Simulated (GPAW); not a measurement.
# Calculated records

Some values are withheld and marked by numbers in brackets.

### Screening of a field by Nb2CS2 MXene monolayer

The cell holds 5 atoms: 2 S, 2 Nb and 1 C. Its edges and angles: a = 3.277 Å, b = 3.277 Å, c = 21.655 Å, α = 90.0°, β = 90.0°, γ = 120.0°. Vacuum lies along c.

| Quantity | Value |
| --- | --- |
| method | GPAW, PAW setups; slab in vacuum (and 2 further levels or steps) |
| program | GPAW 26.7.0 |
| settings of one run | mode pw, cutoff 500 eV, PBE, k mesh (12, 12), fermi-dirac smearing, smearing width 0.05 eV, nbands 160, dipole on, probe 5.8 Å, vac 8 Å |
| cost | 10 runs, 87 min in all on 1 thread of Arm Neoverse N1, shared host (the runs of this entry) |
| notes | The layer’s cell and atoms come from the relaxation; spin-orbit coupling and temperature are left out. |
| work function, upper and lower face | 5.574 and 5.566 eV |
| dipole along the normal | -4.5e-4 e Å |
| induced dipole per field | [1] |
| out-of-plane polarisability per area, α/(ε0 A) | 7.53 Å |

**Question.** What are the withheld values?

[1] induced dipole per field (Nb2CS2 MXene monolayer): 0.387 e Å per V/Å. The field induces 0.387 e Å per V/Å, a polarisable thickness α/(ε0 A) of 7.53 Å beside 5.65 Å between the outermost nuclei. A perfect conductor would give the distance between its two image planes; a dielectric of thickness t gives t(1 - 1/ε).

[Hosts, paths, dates, database ids (printed as entryN), source tags and the programs' standing remarks are cut or masked in the printed files.]
